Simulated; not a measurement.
# I(V) of Co(0001) / 4.5 Å vacuum / Co(0001)

How does the current of Co(0001) / 4.5 Å vacuum / Co(0001) depend on the alignment of the two magnets?

Calculated with an electronic-structure code; plane-wave DFT, PBE, PAW files, collinear spin; density and current solved under bias between two reservoirs (Landauer), atoms on ideal sites.

### Step 1. Starting point

The cell holds 24 atoms: 24 Co. Its edges and angles: a = 2.505 Å, b = 2.505 Å, c = 63.482 Å, α = 90.0°, β = 90.0°, γ = 120.0°. It derives from Co. Regions: left lead, 12 atoms (12 Co); right lead, 12 atoms (12 Co). Vacuum lies along c.

### Step 2. Parallel moments

The density is solved on a 9×9 mesh with one point along the slab's normal, since vacuum closes the cell; the transmission takes a finer 24×24 mesh, because tunnelling weighs small parts of the zone. The current is taken at 300 K, and the energy step of 0.036 eV resolves that Fermi function; the density is filled with the wider smearing of 0.1 eV, which the coarser mesh needs. The outer part of each lead acts as a reservoir.

Input file input.yaml:

```yaml
crystal:
  lattice:
    - [2.5054, 0.0, 0.0]
    - [-1.2527, 2.1697400466, 0.0]
    - [0.0, 0.0, 63.4823]
  atoms:
    - { symbol: Co, position: [0.3333333333, 0.6666666667, 0.1102669563], spin: 2.0 }
    - { symbol: Co, position: [0.6666666667, 0.3333333333, 0.1424751466], spin: 2.0 }
    - { symbol: Co, position: [0.3333333333, 0.6666666667, 0.1746833369], spin: 2.0 }
    - { symbol: Co, position: [0.6666666667, 0.3333333333, 0.2068915272], spin: 2.0 }
    - { symbol: Co, position: [0.3333333333, 0.6666666667, 0.2390997176], spin: 2.0 }
    - { symbol: Co, position: [0.6666666667, 0.3333333333, 0.2713079079], spin: 2.0 }
    - { symbol: Co, position: [0.3333333333, 0.6666666667, 0.3035160982], spin: 2.0 }
    - { symbol: Co, position: [0.6666666667, 0.3333333333, 0.3357242885], spin: 2.0 }
    - { symbol: Co, position: [0.3333333333, 0.6666666667, 0.3679324788], spin: 2.0 }
    - { symbol: Co, position: [0.6666666667, 0.3333333333, 0.4001406691], spin: 2.0 }
    - { symbol: Co, position: [0.3333333333, 0.6666666667, 0.4323488594], spin: 2.0 }
    - { symbol: Co, position: [0.6666666667, 0.3333333333, 0.4645570498], spin: 2.0 }
    - { symbol: Co, position: [0.6666666667, 0.3333333333, 0.5354429502], spin: 2.0 }
    - { symbol: Co, position: [0.3333333333, 0.6666666667, 0.5676511406], spin: 2.0 }
    - { symbol: Co, position: [0.6666666667, 0.3333333333, 0.5998593309], spin: 2.0 }
    - { symbol: Co, position: [0.3333333333, 0.6666666667, 0.6320675212], spin: 2.0 }
    - { symbol: Co, position: [0.6666666667, 0.3333333333, 0.6642757115], spin: 2.0 }
    - { symbol: Co, position: [0.3333333333, 0.6666666667, 0.6964839018], spin: 2.0 }
    - { symbol: Co, position: [0.6666666667, 0.3333333333, 0.7286920921], spin: 2.0 }
    - { symbol: Co, position: [0.3333333333, 0.6666666667, 0.7609002824], spin: 2.0 }
    - { symbol: Co, position: [0.6666666667, 0.3333333333, 0.7931084728], spin: 2.0 }
    - { symbol: Co, position: [0.3333333333, 0.6666666667, 0.8253166631], spin: 2.0 }
    - { symbol: Co, position: [0.6666666667, 0.3333333333, 0.8575248534], spin: 2.0 }
    - { symbol: Co, position: [0.3333333333, 0.6666666667, 0.8897330437], spin: 2.0 }
magnetization:
  spin_polarized: true
kpoints:
  mp_grid: { grid: [9, 9, 1] }
hamiltonian:
  xc: pbe
scf:
  occupations: { method: fermi_dirac, width: 0.1 }
  max_iter: 80
output:
  current_voltage:
    leads: [[5, 7], [17, 19]]
    bias: [0.2, 0.5, 1.0]
    kmesh: [24, 24]
    de: 0.036
    electrode_ends: [11, 12]
  write_potential: true
  write_density: true
  volumetric_format: npy
```

Launch:

```bash
dft run input.yaml --threads 4 --pin off --max-ram 15360MiB --backend cpu --events-out ev --progress --plain --runs-dir out
```

Numbers of over 12 decimals in the logs are rounded to 6 here.

Output:

```text
Engine: dft, aarch64-unknown-linux-gnu
Pseudopotentials: kind: paw
Pseudopotential: Co, paw, valence charge 17, recommended cutoff 420 eV (normal), Co.paw
Functional definition: PBE
  parameter kappa = 0.804
  parameter beta = 0.066725
  exchange = pbe_x(kappa = kappa, mu = beta*pi^2/3)
  correlation = pbe_c(beta = beta)
Crystal: 24 atoms, lattice volume = 345.094 Å³
Basis set: ecut = 420 eV, 6723 PW (Γ)
Bands: 274, of which v1, the nominal top of the filled ones, is band 204 counted from 1 (203 counted from 0)
Symmetry: 12 space group operations
Space group: P-6m2 (ITA 187), of the structure as read, at distance tolerance 7.0e-5 Å
Magnetic group: BNS 187.209 (UNI 1439), of the structure as read, at distance tolerance 7.0e-5 Å
k-points: 12 of 81 (time reversal used)
Non-local potential: Co, projectors of the file, l = 0: 3, l = 1: 2, l = 2: 3, l = 3: 1
PAW form: soft (Blöchl's): semilocal exchange-correlation on the pseudo side does not see the compensation charge
PAW one-centre angular grid: Co, 590 points (default); XC on 64 Gauss nodes
Initial density: superposition of atomic densities (neutral atoms: chi_scale 0, normalization atom)
Starting moments: Σ|m| = 48 μB on 24 of 24 sites
Initial wavefunctions: pseudopotential atomic-orbital guess
Functional: x = pbe(κ = 0.804, μ = 0.219515), c = pbe(β = 0.066725)
SCF iter   1: F=—  HF=-123016.740382 eV  |F-HF|=—  |Δ(HF+E_count)|=         —  Δρ=6.64e-2 (↑4.06e-2 ↓6.64e-2)  dr2=4.99e1  dr2_m=1.48e0  M=42.776 μB ∫|m|=44.433 μB  β_m=0.30  ethr=3.10e-3  ⟨swp⟩=6.3  Hψ=25067  notcnv=0  defer=565
Mixer restart at iter 1: flushing history
preconditioner: auto → LDOS  [metal: Δε(μ)=0.006 eV  Ē_g=8.278 eV  σ=0.100 eV  W_gap=0.01  n_scr=56 (ndim 8)  ℏωp=29.4 eV  f_vac=0.202  D(μ)=26.16/eV (n_scr^D=356)]
spin=Collinear: LDOS preconditioning applied to the charge; magnetization (m = ρ↑ − ρ↓) channel mixes plain (no charge-response kernel on spin).
SCF iter   2: F=—  HF=-123009.606772 eV  |F-HF|=—  |Δ(HF+E_count)|=    7.13e0  Δρ=2.05e-2 (↑2.05e-2 ↓1.68e-2)  dr2=1.77e0  dr2_m=9.07e-1  M=42.751 μB ∫|m|=44.974 μB  β_m=0.31  ethr=3.10e-3  ⟨swp⟩=2.3  Hψ=10773  notcnv=0  defer=774
SCF iter   3: F=—  HF=-123016.351169 eV  |F-HF|=—  |Δ(HF+E_count)|=    6.74e0  Δρ=1.04e-2 (↑1.04e-2 ↓9.13e-3)  dr2=3.36e-1  dr2_m=2.45e-1  M=41.689 μB ∫|m|=44.328 μB  β_m=0.43  ethr=4.35e-4  ⟨swp⟩=2.6  Hψ=10359  notcnv=0  defer=774
SCF iter   4: F=—  HF=-123022.668469 eV  |F-HF|=—  |Δ(HF+E_count)|=    6.32e0  Δρ=7.71e-3 (↑5.25e-3 ↓7.71e-3)  dr2=2.11e-1  dr2_m=9.87e-2  M=40.046 μB ∫|m|=43.443 μB  β_m=0.71  ethr=8.24e-5  ⟨swp⟩=2.5  Hψ=12670  notcnv=0  defer=774
SCF iter   5: F=—  HF=-123024.633446 eV  |F-HF|=—  |Δ(HF+E_count)|=    1.96e0  Δρ=7.12e-3 (↑4.52e-3 ↓7.12e-3)  dr2=2.89e-1  dr2_m=4.56e-2  M=38.995 μB ∫|m|=42.926 μB  β_m=0.86  ethr=5.17e-5  ⟨swp⟩=2.2  Hψ=12821  notcnv=0  defer=776
SCF iter   6: F=—  HF=-123024.935439 eV  |F-HF|=—  |Δ(HF+E_count)|=   3.02e-1  Δρ=3.53e-3 (↑3.53e-3 ↓1.77e-3)  dr2=7.67e-2  dr2_m=6.16e-3  M=38.595 μB ∫|m|=42.757 μB  β_m=0.83  ethr=5.17e-5  ⟨swp⟩=2.2  Hψ=12656  notcnv=0  defer=792
SCF iter   7: F=—  HF=-123024.933768 eV  |F-HF|=—  |Δ(HF+E_count)|=   1.67e-3  Δρ=1.36e-3 (↑1.36e-3 ↓8.79e-4)  dr2=1.87e-2  dr2_m=9.92e-4  M=38.486 μB ∫|m|=42.704 μB  β_m=0.63  ethr=1.88e-5  ⟨swp⟩=2.1  Hψ=10151  notcnv=0  defer=792
SCF iter   8: F=—  HF=-123024.930354 eV  |F-HF|=—  |Δ(HF+E_count)|=   3.41e-3  Δρ=3.98e-4 (↑3.98e-4 ↓2.40e-4)  dr2=1.60e-3  dr2_m=1.50e-4  M=38.463 μB ∫|m|=42.697 μB  β_m=0.61  ethr=4.59e-6  ⟨swp⟩=2.0  Hψ=8832  notcnv=0  defer=791
SCF iter   9: F=—  HF=-123024.930080 eV  |F-HF|=—  |Δ(HF+E_count)|=   2.74e-4  Δρ=1.67e-4 (↑1.67e-4 ↓8.33e-5)  dr2=1.22e-4  dr2_m=2.46e-5  M=38.455 μB ∫|m|=42.695 μB  β_m=0.66  ethr=3.91e-7  ⟨swp⟩=2.1  Hψ=9289  notcnv=0  defer=791
SCF iter  10: F=—  HF=-123024.930100 eV  |F-HF|=—  |Δ(HF+E_count)|=   1.99e-5  Δρ=7.42e-5 (↑7.42e-5 ↓5.81e-5)  dr2=1.07e-4  dr2_m=5.99e-6  M=38.457 μB ∫|m|=42.694 μB  β_m=0.64  ethr=3.00e-8  ⟨swp⟩=2.8  Hψ=11742  notcnv=0  defer=791
SCF iter  11: F=—  HF=-123024.930097 eV  |F-HF|=—  |Δ(HF+E_count)|=   3.45e-6  Δρ=4.83e-5 (↑4.83e-5 ↓3.30e-5)  dr2=1.85e-5  dr2_m=5.67e-7  M=38.455 μB ∫|m|=42.693 μB  β_m=0.56  ethr=2.62e-8  ⟨swp⟩=1.6  Hψ=7679  notcnv=0  defer=791
SCF iter  12: F=—  HF=-123024.930095 eV  |F-HF|=—  |Δ(HF+E_count)|=   1.48e-6  Δρ=1.25e-5 (↑1.04e-5 ↓1.25e-5)  dr2=9.34e-7  dr2_m=1.15e-7  M=38.457 μB ∫|m|=42.693 μB  β_m=0.53  ethr=4.55e-9  ⟨swp⟩=2.2  Hψ=9900  notcnv=0  defer=791
SCF iter  13: F=—  HF=-123024.930096 eV  |F-HF|=—  |Δ(HF+E_count)|=   4.98e-8  Δρ=5.37e-6 (↑5.37e-6 ↓4.95e-6)  dr2=3.35e-7  dr2_m=4.19e-8  M=38.456 μB ∫|m|=42.693 μB  β_m=0.56  ethr=2.29e-10  ⟨swp⟩=2.9  Hψ=12860  notcnv=0  defer=791
SCF iter  14: F=—  HF=-123024.930096 eV  |F-HF|=—  |Δ(HF+E_count)|=   1.05e-7  Δρ=3.06e-6 (↑3.06e-6 ↓3.04e-6)  dr2=4.60e-8  dr2_m=2.11e-8  M=38.456 μB ∫|m|=42.693 μB  β_m=0.73  ethr=8.20e-11  ⟨swp⟩=2.2  Hψ=9193  notcnv=0  defer=791
SCF iter  15: F=-123024.930096 eV  HF=-123024.930096 eV  |F-HF|=9.06e-8  |Δ(HF+E_count)|=   5.21e-8  Δρ=3.88e-6 (↑2.58e-6 ↓3.88e-6)  dr2=9.72e-8  dr2_m=5.21e-9  M=38.456 μB ∫|m|=42.693 μB  ethr=1.13e-11  ⟨swp⟩=12.2  Hψ=38302  notcnv=0
SCF 1 converged in 15 iterations: F = -123024.930096 eV  dr2 = 9.72e-8
  greatest PAW one-centre occupation: 1.001 electrons in one spin orbital (limit 2), on the Co atom at site 12 (counted from 0), in its partial waves of l = 1
bias +0 V, iteration  1: dr2 1.02e-1 eV, mean Fermi level 12.9956 eV
bias +0 V, iteration  2: dr2 4.12e-2 eV, mean Fermi level 12.9963 eV
bias +0 V, iteration  3: dr2 6.97e-3 eV, mean Fermi level 12.9956 eV
bias +0 V, iteration  4: dr2 1.96e-3 eV, mean Fermi level 13.0011 eV
bias +0 V, iteration  5: dr2 5.62e-4 eV, mean Fermi level 12.9968 eV
bias +0 V, iteration  6: dr2 6.30e-5 eV, mean Fermi level 12.9965 eV
bias +0 V, iteration  7: dr2 1.28e-5 eV, mean Fermi level 12.9966 eV
bias +0 V, iteration  8: dr2 4.26e-6 eV, mean Fermi level 12.9971 eV
bias +0 V, iteration  9: dr2 1.46e-6 eV, mean Fermi level 12.9971 eV
bias +0 V, iteration 10: dr2 2.44e-6 eV, mean Fermi level 12.9971 eV
bias +0 V, iteration 11: dr2 1.13e-6 eV, mean Fermi level 12.9971 eV
bias +0 V, iteration 12: dr2 2.57e-7 eV, mean Fermi level 12.9971 eV
bias +0 V, iteration 13: dr2 2.48e-8 eV, mean Fermi level 12.9971 eV
bias +0.2 V, iteration  1: dr2 1.49e2 eV, mean Fermi level 12.9960 eV
bias +0.2 V, iteration  2: dr2 4.79e1 eV, mean Fermi level 12.9987 eV
bias +0.2 V, iteration  3: dr2 2.02e-1 eV, mean Fermi level 12.9969 eV
bias +0.2 V, iteration  4: dr2 5.40e-2 eV, mean Fermi level 12.9964 eV
bias +0.2 V, iteration  5: dr2 4.85e-2 eV, mean Fermi level 13.0004 eV
bias +0.2 V, iteration  6: dr2 2.09e-2 eV, mean Fermi level 12.9976 eV
bias +0.2 V, iteration  7: dr2 6.05e-3 eV, mean Fermi level 12.9988 eV
bias +0.2 V, iteration  8: dr2 7.42e-3 eV, mean Fermi level 12.9974 eV
bias +0.2 V, iteration  9: dr2 3.91e-5 eV, mean Fermi level 12.9980 eV
bias +0.2 V, iteration 10: dr2 3.15e-4 eV, mean Fermi level 12.9975 eV
bias +0.2 V, iteration 11: dr2 1.51e-4 eV, mean Fermi level 12.9975 eV
bias +0.2 V, iteration 12: dr2 2.75e-5 eV, mean Fermi level 12.9975 eV
bias +0.2 V, iteration 13: dr2 8.71e-6 eV, mean Fermi level 12.9975 eV
bias +0.2 V, iteration 14: dr2 1.40e-5 eV, mean Fermi level 12.9975 eV
bias +0.2 V, iteration 15: dr2 2.54e-6 eV, mean Fermi level 12.9975 eV
bias +0.2 V, iteration 16: dr2 6.45e-7 eV, mean Fermi level 12.9975 eV
bias +0.2 V, iteration 17: dr2 1.75e-7 eV, mean Fermi level 12.9975 eV
bias +0.2 V, iteration 18: dr2 5.75e-8 eV, mean Fermi level 12.9975 eV
bias +0.5 V, iteration  1: dr2 4.35e1 eV, mean Fermi level 12.9980 eV
bias +0.5 V, iteration  2: dr2 1.05e1 eV, mean Fermi level 13.0006 eV
bias +0.5 V, iteration  3: dr2 3.61e-2 eV, mean Fermi level 12.9991 eV
bias +0.5 V, iteration  4: dr2 1.84e-2 eV, mean Fermi level 13.0002 eV
bias +0.5 V, iteration  5: dr2 1.33e-2 eV, mean Fermi level 13.0003 eV
bias +0.5 V, iteration  6: dr2 2.53e-3 eV, mean Fermi level 12.9988 eV
bias +0.5 V, iteration  7: dr2 4.89e-4 eV, mean Fermi level 13.0000 eV
bias +0.5 V, iteration  8: dr2 5.08e-4 eV, mean Fermi level 12.9987 eV
bias +0.5 V, iteration  9: dr2 4.45e-5 eV, mean Fermi level 12.9995 eV
[...]
bias +1 V, iteration  4: dr2 7.30e-3 eV, mean Fermi level 13.0009 eV
bias +1 V, iteration  5: dr2 8.52e-4 eV, mean Fermi level 13.0006 eV
bias +1 V, iteration  6: dr2 1.48e-4 eV, mean Fermi level 13.0006 eV
bias +1 V, iteration  7: dr2 3.46e-4 eV, mean Fermi level 13.0006 eV
bias +1 V, iteration  8: dr2 2.23e-5 eV, mean Fermi level 13.0005 eV
bias +1 V, iteration  9: dr2 3.50e-5 eV, mean Fermi level 13.0006 eV
bias +1 V, iteration 10: dr2 7.55e-6 eV, mean Fermi level 13.0005 eV
bias +1 V, iteration 11: dr2 4.87e-7 eV, mean Fermi level 13.0006 eV
bias +1 V, iteration 12: dr2 1.58e-7 eV, mean Fermi level 13.0005 eV
bias +1 V, iteration 13: dr2 1.09e-7 eV, mean Fermi level 13.0006 eV
bias +1 V, iteration 14: dr2 1.53e-7 eV, mean Fermi level 13.0006 eV
bias +1 V, iteration 15: dr2 9.99e-8 eV, mean Fermi level 13.0006 eV
transmission: 444 of 4392 steps passed
transmission: 879 of 4392 steps passed
[...]
transmission: 4636 of 4636 steps passed
WARN: The output density's exchange-correlation potential varies sharply where the density is thin. Do not read a vacuum level from v_tot or v_xc, or from such a field of the output density. On a cell that repeats whose density bears no net charge and no dipole along the vacuum's axis use v_es (v_loc + v_h of the components); under efield.dipole_correction with no amplitude use v_es + v_field, which holds any externa [...]
SCF converged after 15 iterations
Magnetization: 38.4563 μB (223.2281 up, 184.7719 down)
Absolute magnetization: 42.7072 μB (∫|ρ↑−ρ↓|, with the PAW one-centre terms)
Spin contamination: 0.7609 ħ² per cell (⟨S²⟩ above its minimum at these occupations)
Per-site moments (μB) at R_I (Å): [(1.771771, 1.033141), (1.689686, 1.033141), (1.651867, 1.033141), (1.657511, 1.033141), (1.656957, 1.033141), (1.654182, 1.033141), (1.654985, 1.033141), (1.657645, 1.033141), (1.657050, 1.033141), (1.650008, 1.033141), (1.688484, 1.033141), (1.772870, 1.033141), (1.772870, 1.033141), (1.688484, 1.033141), (1.650008, 1.033141), (1.657050, 1.033141), (1.657645, 1.033141), (1.654985, 1.033141), (1.654182, 1.033141), (1.656957, 1.033141), (1.657511, 1.033141), (1.651867, 1.033141), (1.689686, 1.033141), (1.771771, 1.033141)]
Free energy (F): -123024.930096 eV
Harris-Foulkes:  -123024.930096 eV  (|F-HF|=9.06e-8)
Internal energy: -123024.116630 eV  (E = F + TS)
E sigma→0 (E₀):  -123024.523363 eV
Entropy (-TS):   -0.813466 eV (-33.894 meV/atom)
Fermi energy:    12.993393 eV
--- Per-component energies (eV) ---
  E_band       = -8166.272882
  E_kinetic    = 10862.529591
  E_local      = -945662.400512  (includes V_loc(G=0)·N_el)
  E_nonlocal   = 10911.737274
  E_hartree    = 466181.387829
  E_xc         = -3803.173596
  E_vxc        = -4906.695650  (∫ρ·V_xc dr)
  E_paw        = -36369.481894  (= ΣΔE_a)
  E_vpaw       = -11734.305600  (= ΣTr[D̂ρ^β])
  E_aug_tail   = 0.001947  (compensation charges beyond the density's cutoff)
  E_ewald      = 374855.282730
  E_smearing   = -0.813466  (= −TS)
  E_closure    = -0.000000  (closes the sum)
  Σ components = -123024.930096   (vs F -123024.930096, Δ=0.00e0)
--- Band table (eV; the first three rows and the last of 24) ---
  k-point 0 ↑: bands = [... 200 lower, 11.4563, 11.4565, 11.4565, 11.4593, 11.6071, 11.6071, 11.6072, 11.6072, ... 66 higher]
  k-point 1 ↑: bands = [... 200 lower, 11.2590, 11.2591, 11.2949, 11.3525, 11.4065, 11.4129, 11.4130, 11.4707, ... 66 higher]
  k-point 2 ↑: bands = [... 200 lower, 11.3605, 11.3605, 11.3992, 11.3994, 11.4734, 11.4735, 11.4910, 11.5225, ... 66 higher]
  k-point 11 ↓: bands = [... 200 lower, 13.8862, 13.8869, 13.9335, 13.9337, 13.9340, 13.9348, 13.9411, 13.9415, ... 66 higher]
--- Current–voltage curve ---
  leads      : [5, 7] from 7.00 to 29.49 and [17, 19] from 33.99 to 56.48 Å, reservoirs outside 21.31 and 42.17
  electrodes : end at 29.49 and 33.99 Å
  density    : 290 bands, filled at a thermal energy of 1.000e-1 eV; current at 300 K
  bias (V)   current (A)   every other point   every other energy   edges, levels   drop (V)   electrons moved   misfit (meV)   iterations
        +0      0.0000e0            0.0000e0             0.0000e0        0.0000e0     +0.000            0.00e0           47.2   13
      +0.2     1.6564e-6           1.6611e-6            1.6659e-6       3.0831e-8     +0.178           1.90e-3           52.6   18
      +0.5     3.5618e-6           3.6541e-6            3.5612e-6       2.4813e-8     +0.465           4.92e-3           59.6   15
        +1     6.5975e-6           6.7684e-6            6.5941e-6       1.6638e-7     +0.934           9.93e-3           71.9   15
  At 0 V the conductance is 1.0658e-5 S, 1.9606e14 S/m².
```

Elapsed: 28 min, on 4 threads of Arm Neoverse V2, shared host; peak memory 3.6 GiB; 1.7 h of CPU time.

This step gave:

- free energy: -123024.9301 eV
- energy at zero smearing: -123024.5234 eV
- Fermi energy: 12.99 eV
- magnetization: 38.46 μB
- absolute magnetization: 42.71 μB
- conductance at 0 V: 1.96e14 S/m²
- conductance at 0 V per cell: 0.1376 G₀
- current at 0.2 V: 1.66e-6 A
- voltage drop at 0.2 V: 0.1784 V
- current at 0.5 V: 3.56e-6 A
- voltage drop at 0.5 V: 0.4651 V
- current at 1 V: 6.60e-6 A
- voltage drop at 1 V: 0.9342 V
- cell area: 5.436 Å²
- I/V at the lowest positive bias, per cell: 0.1069 G₀

Cell area 5.436 Å². The current through one cell by bias:

| bias (V) | I (μA) | current ampere up (μA) | current_ampere down (μA) |
| --- | --- | --- | --- |
| 0.000 | 0 | 0 | 0 |
| 0.200 | 1.66 | 0.776 | 0.881 |
| 0.500 | 3.56 | 1.89 | 1.67 |
| 1.000 | 6.60 | 3.49 | 3.11 |

Curves for up to five of the biases; the window between the two Fermi levels is ±V/2. Table of transmission per spin, zone mean, spin up by energy, zero at the mean Fermi level; read off at these points:

| energy (eV) | 0 V | 0.2 V | 0.5 V | 1 V |
| --- | --- | --- | --- | --- |
| -0.792 | - | - | - | 0.0702 |
| -0.720 | - | - | - | 0.0647 |
| -0.648 | - | - | - | 0.0475 |
| -0.612 | - | - | - | 0.0472 |
| -0.540 | - | - | 0.0685 | 0.0674 |
| -0.468 | - | - | 0.0729 | 0.0723 |
| -0.396 | - | - | 0.0785 | 0.0736 |
| -0.360 | - | 0.0788 | 0.0803 | 0.0754 |
| -0.288 | 0.0868 | 0.0856 | 0.0844 | 0.0683 |
| -0.216 | 0.0914 | 0.0907 | 0.0872 | 0.0784 |
| -0.144 | 0.0954 | 0.0949 | 0.0931 | 0.0834 |
| -0.108 | 0.0978 | 0.0973 | 0.0922 | 0.0861 |
| -0.036 | 0.101 | 0.101 | 0.0920 | 0.0912 |
| 0.000 | 0.103 | 0.102 | 0.0946 | 0.0909 |
| 0.036 | 0.104 | 0.101 | 0.0974 | 0.0962 |
| 0.108 | 0.105 | 0.102 | 0.103 | 0.102 |
| 0.144 | 0.105 | 0.105 | 0.106 | 0.100 |
| 0.216 | 0.109 | 0.110 | 0.111 | 0.0995 |
| 0.288 | 0.115 | 0.114 | 0.115 | 0.106 |
| 0.360 | - | 0.120 | 0.118 | 0.101 |
| 0.396 | - | - | 0.112 | 0.104 |
| 0.468 | - | - | 0.118 | 0.109 |
| 0.540 | - | - | 0.122 | 0.115 |
| 0.612 | - | - | - | 0.120 |
| 0.648 | - | - | - | 0.123 |
| 0.720 | - | - | - | 0.129 |
| 0.792 | - | - | - | 0.131 |

Curves for up to five of the biases; the window between the two Fermi levels is ±V/2. Table of transmission per spin, zone mean, spin down by energy, zero at the mean Fermi level; read off at these points:

| energy (eV) | 0 V | 0.2 V | 0.5 V | 1 V |
| --- | --- | --- | --- | --- |
| -0.792 | - | - | - | 0.0534 |
| -0.720 | - | - | - | 0.0837 |
| -0.648 | - | - | - | 0.0839 |
| -0.612 | - | - | - | 0.0998 |
| -0.540 | - | - | 0.0594 | 0.0938 |
| -0.468 | - | - | 0.0639 | 0.0843 |
| -0.396 | - | - | 0.0727 | 0.102 |
| -0.360 | - | 0.0400 | 0.0598 | 0.0862 |
| -0.288 | 0.101 | 0.0690 | 0.0641 | 0.0962 |
| -0.216 | 0.164 | 0.0521 | 0.0565 | 0.0778 |
| -0.144 | 0.201 | 0.110 | 0.0522 | 0.0549 |
| -0.108 | 0.221 | 0.135 | 0.0391 | 0.0425 |
| -0.036 | 0.180 | 0.113 | 0.0974 | 0.0692 |
| 0.000 | 0.180 | 0.102 | 0.0986 | 0.0540 |
| 0.036 | 0.183 | 0.0984 | 0.109 | 0.0742 |
| 0.108 | 0.169 | 0.113 | 0.116 | 0.0515 |
| 0.144 | 0.126 | 0.118 | 0.106 | 0.0667 |
| 0.180 | 0.146 | 0.107 | 0.117 | 0.0893 |
| 0.216 | 0.134 | 0.0901 | 0.116 | 0.0918 |
| 0.252 | 0.151 | 0.100 | 0.115 | 0.0878 |
| 0.288 | 0.145 | 0.0938 | 0.101 | 0.0932 |
| 0.360 | - | 0.0934 | 0.0797 | 0.110 |
| 0.396 | - | - | 0.0853 | 0.101 |
| 0.468 | - | - | 0.0845 | 0.123 |
| 0.540 | - | - | 0.0898 | 0.0972 |
| 0.612 | - | - | - | 0.0931 |
| 0.648 | - | - | - | 0.0836 |
| 0.720 | - | - | - | 0.106 |
| 0.792 | - | - | - | 0.0786 |

Open channels of the leads at 0 V, zone mean against energy, zero at the Fermi level:

| energy (eV) | channels left up | channels_left down | channels right up | channels_right down |
| --- | --- | --- | --- | --- |
| -0.288 | 0.531 | 1.19 | 0.531 | 1.19 |
| -0.252 | 0.531 | 1.30 | 0.531 | 1.30 |
| -0.216 | 0.573 | 1.25 | 0.573 | 1.25 |
| -0.180 | 0.594 | 1.30 | 0.594 | 1.30 |
| -0.144 | 0.583 | 1.30 | 0.583 | 1.30 |
| -0.108 | 0.583 | 1.31 | 0.583 | 1.31 |
| -0.072 | 0.583 | 1.27 | 0.583 | 1.27 |
| -0.036 | 0.583 | 1.32 | 0.583 | 1.32 |
| 0.000 | 0.583 | 1.26 | 0.583 | 1.26 |
| 0.036 | 0.583 | 1.35 | 0.583 | 1.35 |
| 0.072 | 0.573 | 1.32 | 0.573 | 1.32 |
| 0.108 | 0.573 | 1.31 | 0.573 | 1.31 |
| 0.144 | 0.562 | 1.29 | 0.562 | 1.29 |
| 0.180 | 0.562 | 1.26 | 0.562 | 1.26 |
| 0.216 | 0.562 | 1.27 | 0.562 | 1.27 |
| 0.252 | 0.604 | 1.24 | 0.604 | 1.24 |
| 0.288 | 0.604 | 1.20 | 0.604 | 1.20 |

(Part 1 of 2 ends here.)

[Logs are printed without paths, hosts, clocks, repeated set-up lines and the standing remarks that a program may print on its own settings, such as how far it seeks lower states.]

[Hosts, paths, dates, database ids (printed as entryN), source tags and the programs' standing remarks are cut or masked in the printed files.]
